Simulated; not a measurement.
# LaH3 (model cell, started as ReO3 type): following an unstable mode, part 2 of 3

Which phase does LaH3 (model cell, started as ReO3 type) fall into along its unstable mode, and how much energy does it gain?

DFT PBE, scalar-relativistic, plane waves, PAW.

So far, highest frequency on the path or at a solved wavevector (cm⁻¹): step 2 (response at finite wavevector) 1534. Also lowest frequency on the path (cm⁻¹): step 2 -254.

The structure was built from a prototype and need not be the compound's stable phase.

### 6. Relaxing from the distorted cell

Starting from the lowest point found, all atoms and the cell are let go, so that strain and other modes of the same symmetry can join in.

input.yaml reads:

```yaml
crystal:
  lattice:
    - [4.6307254112, 0.0, 0.0]
    - [0.0, 4.6307254112, 0.0]
    - [0.0, 0.0, 9.2614508224]
  atoms:
    - { symbol: La, position: [-0.0002675469, 0.0, 0.0] }
    - { symbol: La, position: [0.0002675469, 0.0, 0.5] }
    - { symbol: H, position: [0.5004751027, 0.0, 0.0] }
    - { symbol: H, position: [0.4995248973, 0.0, 0.5] }
    - { symbol: H, position: [0.0691036439, 0.5, 0.0] }
    - { symbol: H, position: [-0.0691036439, 0.5, 0.5] }
    - { symbol: H, position: [0.0, 0.0, 0.25] }
    - { symbol: H, position: [0.0, 0.0, 0.75] }
kpoints:
  mp_grid: { grid: [6, 6, 4] }
hamiltonian:
  xc: pbe
scf:
  occupations: { method: fixed }
output:
  forces: true
  stress: true
  eigenvalues: true
relax:
  adjacent_minimum: "off"
  f_tol: 0.002
  max_steps: 120
  cell: { stress_tol: 0.03 }
```

The run is started by

```bash
$ dft run input.yaml --threads 4 --pin off --max-ram 7168MiB --backend cpu --events-out ev --progress --plain --runs-dir out
```

Numbers of over 12 decimals in the logs are rounded to 6 here.

Output:

```text
[...]
Crystal: 8 atoms, lattice volume = 198.599 Å³
Basis set: ecut = 420 eV, 3871 PW (Γ), exchange–correlation on 64×64×128 points (8 copies of the dense FFT grid, shifted against one another)
Bands: 22, of which v1, the nominal top of the filled ones, is band 14 counted from 1 (13 counted from 0)
Symmetry: 8 space group operations
[...]
k-points: 48 of 144
[...]
SCF iter   1: F=—  HF=-12596.483541 eV  |F-HF|=—  |Δ(HF+E_count)|=         —  Δρ=7.26e-3  dr2=1.21e-1  ethr=1.77e-3  ⟨swp⟩=4.7  Hψ=4097  notcnv=0  defer=196
[...]
SCF iter   7: F=-12596.450879 eV  HF=-12596.450879 eV  |F-HF|=1.52e-7  |Δ(HF+E_count)|=   4.98e-6  Δρ=3.83e-6  dr2=3.10e-8  ethr=3.57e-10  ⟨swp⟩=12.7  Hψ=7578  notcnv=0
SCF 1 converged in 7 iterations: F = -12596.450879 eV  dr2 = 3.10e-8
[...]
relax step   1: F+E_penalty+E_count = -12596.45087904 eV  Δ(F+E_penalty+E_count) = +0.000e0 eV  max|allowed force component| = 3.085e-2 eV/Å  Δτ_max = 0.0000 Å  P = -0.354 GPa  Ω = 198.599 Å³  (7 SCF iters, dr2 threshold 1.00e-7 eV, accepted)
Crystal: 8 atoms, lattice volume = 194.369 Å³
Basis set: ecut = 420 eV, 3815 PW (Γ), exchange–correlation on 64×64×128 points (8 copies of the dense FFT grid, shifted against one another)
[...]
iter 1 solved again at ethr=6.42e-5 eV; its pass at ethr=3.10e-3 eV (dr2=1.80e-2 eV) is discarded
[...]
SCF iter   6: F=-12596.458294 eV  HF=-12596.458293 eV  |F-HF|=1.06e-6  |Δ(HF+E_count)|=   8.14e-6  Δρ=7.31e-6  dr2=1.92e-7  ethr=2.86e-9  ⟨swp⟩=20.9  Hψ=11520  notcnv=0
SCF 2 converged in 6 iterations: F = -12596.458294 eV  dr2 = 1.92e-7
relax step   2: F+E_penalty+E_count = -12596.45829410 eV  Δ(F+E_penalty+E_count) = -7.415e-3 eV  max|allowed force component| = 4.210e-2 eV/Å  Δτ_max = 0.0395 Å  P = +0.247 GPa  Ω = 194.369 Å³  energy of the carried Pulay correction = +1.505e-3 eV  (6 SCF iters, dr2 threshold 8.00e-7 eV, accepted)
Crystal: 8 atoms, lattice volume = 194.076 Å³
Basis set: ecut = 420 eV, 3803 PW (Γ), exchange–correlation on 64×64×128 points (8 copies of the dense FFT grid, shifted against one another)
[...]
SCF iter   6: F=-12596.467961 eV  HF=-12596.467960 eV  |F-HF|=4.86e-7  |Δ(HF+E_count)|=   3.11e-6  Δρ=7.21e-6  dr2=1.76e-7  ethr=1.27e-9  ⟨swp⟩=23.5  Hψ=12145  notcnv=0
SCF 3 converged in 6 iterations: F = -12596.467961 eV  dr2 = 1.76e-7
relax step   3: F+E_penalty+E_count = -12596.46796097 eV  Δ(F+E_penalty+E_count) = -9.667e-3 eV  max|allowed force component| = 2.826e-2 eV/Å  Δτ_max = 0.1242 Å  P = +0.081 GPa  Ω = 194.076 Å³  energy of the carried Pulay correction = +1.611e-3 eV  (6 SCF iters, dr2 threshold 3.55e-7 eV, accepted)
[... from here on, the SCF cycles and remarks between the steps are left out ...]
relax step   4: F+E_penalty+E_count = -12596.49626342 eV  Δ(F+E_penalty+E_count) = -2.830e-2 eV  max|allowed force component| = 4.713e-2 eV/Å  Δτ_max = 0.1726 Å  P = +0.064 GPa  Ω = 192.542 Å³  energy of the carried Pulay correction = +2.166e-3 eV  (7 SCF iters, dr2 threshold 7.27e-8 eV, accepted)
relax step   5: F+E_penalty+E_count = -12596.54288046 eV  Δ(F+E_penalty+E_count) = -4.662e-2 eV  max|allowed force component| = 5.885e-2 eV/Å  Δτ_max = 0.1958 Å  P = -0.135 GPa  Ω = 190.391 Å³  energy of the carried Pulay correction = +2.951e-3 eV  (7 SCF iters, dr2 threshold 5.02e-7 eV, accepted)
relax step   6: F+E_penalty+E_count = -12596.59213212 eV  Δ(F+E_penalty+E_count) = -4.925e-2 eV  max|allowed force component| = 2.988e-2 eV/Å  Δτ_max = 0.1979 Å  P = -0.418 GPa  Ω = 187.217 Å³  energy of the carried Pulay correction = +4.126e-3 eV  (7 SCF iters, dr2 threshold 8.00e-7 eV, accepted)
relax step   7: F+E_penalty+E_count = -12596.61972818 eV  Δ(F+E_penalty+E_count) = -2.760e-2 eV  max|allowed force component| = 1.797e-2 eV/Å  Δτ_max = 0.1322 Å  P = -0.139 GPa  Ω = 181.322 Å³  energy of the carried Pulay correction = +6.360e-3 eV  (6 SCF iters, dr2 threshold 8.00e-7 eV, accepted)
relax step   8: F+E_penalty+E_count = -12596.62581518 eV  Δ(F+E_penalty+E_count) = -6.087e-3 eV  max|allowed force component| = 8.011e-3 eV/Å  Δτ_max = 0.0689 Å  P = -0.010 GPa  Ω = 178.401 Å³  energy of the carried Pulay correction = +7.493e-3 eV  (6 SCF iters, dr2 threshold 3.30e-7 eV, accepted)
relax step   9: F+E_penalty+E_count = -12596.62664765 eV  Δ(F+E_penalty+E_count) = -8.325e-4 eV  max|allowed force component| = 2.554e-2 eV/Å  Δτ_max = 0.0418 Å  P = -0.064 GPa  Ω = 177.443 Å³  energy of the carried Pulay correction = +7.869e-3 eV  (7 SCF iters, dr2 threshold 4.01e-9 eV, accepted)
relax step  10: F+E_penalty+E_count = -12596.62127695 eV  Δ(F+E_penalty+E_count) = +5.371e-3 eV  max|allowed force component| = 1.137e-1 eV/Å  Δτ_max = 0.0305 Å  P = +0.028 GPa  Ω = 176.304 Å³  energy of the carried Pulay correction = +8.318e-3 eV  (7 SCF iters, dr2 threshold 4.08e-8 eV, rejected (line search))
relax step  11: F+E_penalty+E_count = -12596.62692300 eV  Δ(F+E_penalty+E_count) = -2.753e-4 eV  max|allowed force component| = 1.072e-3 eV/Å  Δτ_max = 0.0036 Å  P = -0.002 GPa  Ω = 177.129 Å³  energy of the carried Pulay correction = +7.992e-3 eV  (9 SCF iters, accepted)
relax step  12: F+E_penalty+E_count = -12596.62112231 eV  Δ(F+E_penalty+E_count) = +5.801e-3 eV  max|allowed force component| = 1.016e-3 eV/Å  Δτ_max = 0.0000 Å  P = -0.027 GPa  Ω = 177.129 Å³  stress off target by 3.34e-2 GPa  SCF on the basis re-selected at this cell (its energy is not comparable with the rows above)  (5 SCF iters)
relax step  13: F+E_penalty+E_count = -12596.62128584 eV  Δ(F+E_penalty+E_count) = -1.635e-4 eV  max|allowed force component| = 6.428e-4 eV/Å  Δτ_max = 0.0053 Å  P = +0.000 GPa  Ω = 176.810 Å³  energy of the carried Pulay correction = +1.296e-4 eV  (6 SCF iters, dr2 threshold 2.78e-9 eV, accepted)
relax step  14: F+E_penalty+E_count = -12596.62131376 eV  Δ(F+E_penalty+E_count) = -2.793e-5 eV  max|allowed force component| = 1.909e-4 eV/Å  Δτ_max = 0.0022 Å  P = +0.000 GPa  Ω = 176.745 Å³  energy of the carried Pulay correction = +1.556e-4 eV  (7 SCF iters, accepted)
[...]
SCF iter   3: F=-12596.621173 eV  HF=-12596.621173 eV  |F-HF|=2.29e-10  |Δ(HF+E_count)|=   1.04e-8  Δρ=3.19e-7  dr2=2.41e-11  ethr=1.00e-12  ⟨swp⟩=15.5  Hψ=9209  notcnv=0
SCF 15 converged in 3 iterations: F = -12596.621173 eV  dr2 = 2.41e-11
relax step  15: F+E_penalty+E_count = -12596.62117277 eV  Δ(F+E_penalty+E_count) = +1.410e-4 eV  max|allowed force component| = 1.963e-4 eV/Å  Δτ_max = 0.0000 Å  P = -0.000 GPa  Ω = 176.745 Å³  stress off target by 7.40e-4 GPa  SCF on the basis re-selected at this cell (its energy is not comparable with the rows above)  (3 SCF iters)
[...]
SCF converged after 3 iterations
Free energy (F): -12596.621173 eV
[...]
Internal energy: -12596.621173 eV  (E = F + TS)
E sigma→0 (E₀):  -12596.621173 eV
Fermi energy:    1.821677 eV
[...]
--- Forces (eV/Å), atoms counted from 1 ---
  atom   1  La    -0.00016442     0.00000000     0.00000000
  atom   2  La     0.00016442     0.00000000     0.00000000
  atom   3  H      0.00019634     0.00000000     0.00000000
  atom   4  H     -0.00019634     0.00000000     0.00000000
  atom   5  H      0.00012098     0.00000000     0.00000000
  atom   6  H     -0.00012098     0.00000000     0.00000000
  atom   7  H      0.00000000     0.00000000     0.00000000
  atom   8  H     -0.00000000     0.00000000    -0.00000000
  max |Σ_I F_I| component: 1.36e-20 eV/Å
--- Stress (GPa, compression-positive) ---
       -0.000335       0.000000       0.000000
        0.000000      -0.000525       0.000000
        0.000000       0.000000       0.000740
  P = ⅓ Tr σ = -0.0000 GPa (-0.000 kbar)
--- Band table (eV; the first three rows and the last of 48) ---
  k-point 0: bands = [... 10 lower, -0.4299, -0.1833, 0.1206, 0.8479, 4.6595, 4.7709, 4.8107, 4.8166, ... 4 higher]
  k-point 1: bands = [... 10 lower, -0.3769, -0.1932, 0.1334, 0.6219, 4.6628, 4.7450, 4.8077, 4.8124, ... 4 higher]
  k-point 2: bands = [... 10 lower, -0.2551, -0.2551, 0.2618, 0.2618, 4.7003, 4.7003, 4.8063, 4.8063, ... 4 higher]
  k-point 47: bands = [... 10 lower, 1.1218, 1.1218, 1.6792, 1.6792, 3.9508, 3.9508, 4.6627, 4.6627, ... 4 higher]
--- Relaxed structure (13 steps of the walk, 12 accepted, 2 SCFs on fresh bases) ---
  F+E_penalty+E_count = -12596.62117277 eV   max|allowed force component| = 1.963e-4 eV/Å   (the final SCF, on the basis selected at the relaxed cell)
  cell:  # Å, volume = 176.7454 Å³
    - [4.580689, 0.0, 0.0]
    - [0.0, 4.511206, 0.0]
    - [0.0, 0.0, 8.553120]
  atoms:
    - { symbol: La, position: [0.163018, 0.0, 0] }
    - { symbol: La, position: [-0.163018, 0.0, 0.500000] }
    - { symbol: H, position: [0.663654, 0.0, 0] }
    - { symbol: H, position: [0.336346, 0.0, 0.500000] }
    - { symbol: H, position: [0.279153, 0.5, 0] }
    - { symbol: H, position: [-0.279153, 0.5, 0.500000] }
    - { symbol: H, position: [1.1238348132980374e-18, 0.0, 0.250000] }
    - { symbol: H, position: [1.1238348132980381e-18, 0.0, 0.750000] }
```

Wall time 46 s (4 threads of Arm Neoverse V2, shared host); peak memory 0.6 GiB; 2.9 min of CPU time.

Relaxation path:

| step | energy less that of the first step (eV) | largest force component (eV/Å) | pressure (GPa) | volume (Å³) |
| --- | --- | --- | --- | --- |
| 1 | 0.0000 | 0.0309 | -0.35 | 198.60 |
| 2 | -0.0074 | 0.0421 | 0.25 | 194.37 |
| 3 | -0.0171 | 0.0283 | 0.08 | 194.08 |
| 4 | -0.0454 | 0.0471 | 0.06 | 192.54 |
| 5 | -0.0920 | 0.0588 | -0.14 | 190.39 |
| 6 | -0.1413 | 0.0299 | -0.42 | 187.22 |
| 7 | -0.1688 | 0.0180 | -0.14 | 181.32 |
| 8 | -0.1749 | 0.0080 | -0.01 | 178.40 |
| 9 | -0.1758 | 0.0255 | -0.06 | 177.44 |
| 10 | -0.1704 | 0.1137 | 0.03 | 176.30 |
| 11 | -0.1760 | 0.0011 | 0.00 | 177.13 |
| 12* | -0.1702 | 0.0010 | -0.03 | 177.13 |
| 13 | -0.1704 | 0.0006 | 0.00 | 176.81 |
| 14 | -0.1704 | 0.0002 | 0.00 | 176.75 |
| 15* | -0.1703 | 0.0002 | 0.00 | 176.75 |

Relaxation steps marked * repeat the geometry before them on a plane-wave basis chosen anew for their cell, so energy and pressure can jump there. Relaxation step 10 was tried and not accepted.

Forces are held to the 8 operations that the run works with; a distortion that breaks them can't arise in this run.

| cell as run | before | after | change |
| --- | --- | --- | --- |
| a (Å) | 4.631 | 4.581 | -1.1 % |
| b (Å) | 4.631 | 4.511 | -2.6 % |
| c (Å) | 9.261 | 8.553 | -7.6 % |
| volume (Å³/atom) | 24.82 | 22.09 | -11.0 % |

The atoms that moved most (Å, as changes of fractional coordinates times the final cell):

| atom | dx | dy | dz | length |
| --- | --- | --- | --- | --- |
| H6 | -0.962 | 0.000 | 0.000 | 0.962 |
| H5 | 0.962 | 0.000 | 0.000 | 0.962 |
| La1 | 0.748 | 0.000 | 0.000 | 0.748 |
| La2 | -0.748 | 0.000 | 0.000 | 0.748 |
| H3 | 0.747 | 0.000 | 0.000 | 0.747 |
| H4 | -0.747 | 0.000 | 0.000 | 0.747 |

Final coordinates:

```cif
data_structure
_symmetry_space_group_name_H-M 'P 1'
_symmetry_Int_Tables_number 1
_cell_length_a 4.5807
_cell_length_b 4.5112
_cell_length_c 8.5531
_cell_angle_alpha 90.000
_cell_angle_beta 90.000
_cell_angle_gamma 90.000
_cell_volume 176.75
loop_
_atom_site_label
_atom_site_type_symbol
_atom_site_fract_x
_atom_site_fract_y
_atom_site_fract_z
_atom_site_occupancy
La1 La 0.16302 0.00000 0.00000 1
La2 La 0.83698 0.00000 0.50000 1
H3 H 0.66365 0.00000 0.00000 1
H4 H 0.33635 0.00000 0.50000 1
H5 H 0.27915 0.50000 0.00000 1
H6 H 0.72085 0.50000 0.50000 1
H7 H 0.00000 0.00000 0.25000 1
H8 H 0.00000 0.00000 0.75000 1
```

This step gave:

```yaml
pressure: -4.01e-5 GPa
gap_on_the_k_mesh: 1.723 eV
volume_per_atom: 22.09 Å³
```

The distorted start has space group Pmma; the relaxation ends in Pmma.

### 7. The new phase in its own primitive cell

The relaxed structure is symmetrised, reduced to its primitive cell and relaxed tightly, as its phonons need.

input.yaml reads:

```yaml
crystal:
  lattice:
    - [8.5531195745, 0.0, 0.0]
    - [0.0, 4.511205993, 0.0]
    - [0.0, 0.0, 4.5806890452]
  atoms:
    - { symbol: La, position: [0.75, 0.0, 0.8369815072] }
    - { symbol: La, position: [0.25, 0.0, 0.1630184928] }
    - { symbol: H, position: [0.75, 0.0, 0.3363461231] }
    - { symbol: H, position: [0.25, 0.0, 0.6636538769] }
    - { symbol: H, position: [0.75, 0.5, 0.7208466074] }
    - { symbol: H, position: [0.25, 0.5, 0.2791533926] }
    - { symbol: H, position: [0.5, 0.0, 0.0] }
    - { symbol: H, position: [0.0, 0.0, 0.0] }
kpoints:
  mp_grid: { grid: [4, 6, 6] }
hamiltonian:
  xc: pbe
scf:
  occupations: { method: fixed }
output:
  forces: true
  stress: true
  eigenvalues: true
relax:
  adjacent_minimum: "off"
  f_tol: 0.001
  max_steps: 60
  cell: { stress_tol: 0.01 }
```

Output:

```text
[...]
Crystal: 8 atoms, lattice volume = 176.745 Å³
Basis set: ecut = 420 eV, 3465 PW (Γ), exchange–correlation on 120×64×64 points (8 copies of the dense FFT grid, shifted against one another)
Bands: 22, of which v1, the nominal top of the filled ones, is band 14 counted from 1 (13 counted from 0)
Symmetry: 8 space group operations
[...]
k-points: 48 of 144
[...]
- [0.0, 4.511205993, 0.0]
    - [0.0, 0.0, 4.5806890452]
  atoms:
    - { symbol: La, position: [0.75, 0.0, 0.8369815072] }
    - { symbol: La, position: [0.25, 0.0, 0.1630184928] }
    - { symbol: H, position: [0.75, 0.0, 0.3363461231] }
    - { symbol: H, position: [0.25, 0.0, 0.6636538769] }
    - { symbol: H, position: [0.75, 0.5, 0.720847] }
    - { symbol: H, position: [0.25, 0.5, 0.2791533926] }
    - { symbol: H, position: [0.5, 0.0, 0.0] }
    - { symbol: H, position: [0.0, 0.0, 0.0] }
[key lines of the parts left out:]
SCF converged after 6 iterations
Free energy (F): -12596.621173 eV
Fermi energy:    1.821677 eV
P = ⅓ Tr σ = -0.0000 GPa (-0.000 kbar)
```

The job ended after 5.9 s (4 threads; peak memory 0.56 GiB; 22 s of CPU time).

Little changed from the start: no atom moved by 0.005 Å and no cell edge by 0.1 %.

This step gave:

```yaml
pressure: -4.00e-5 GPa
direct_gap_on_mesh: 2.069 eV
```

The largest force component left is 0.20 meV/Å and the pressure is 0.000 GPa, within the tolerances set. The cell now holds 22.09 Å³/atom.

(Continued in part 3 of 3.)

[Logs are printed without paths, hosts, clocks, repeated set-up lines and the standing remarks that a program may print on its own settings, such as how far it seeks lower states.]

[Hosts, paths, dates, database ids (printed as entryN), source tags and the programs' standing remarks are cut or masked in the printed files.]
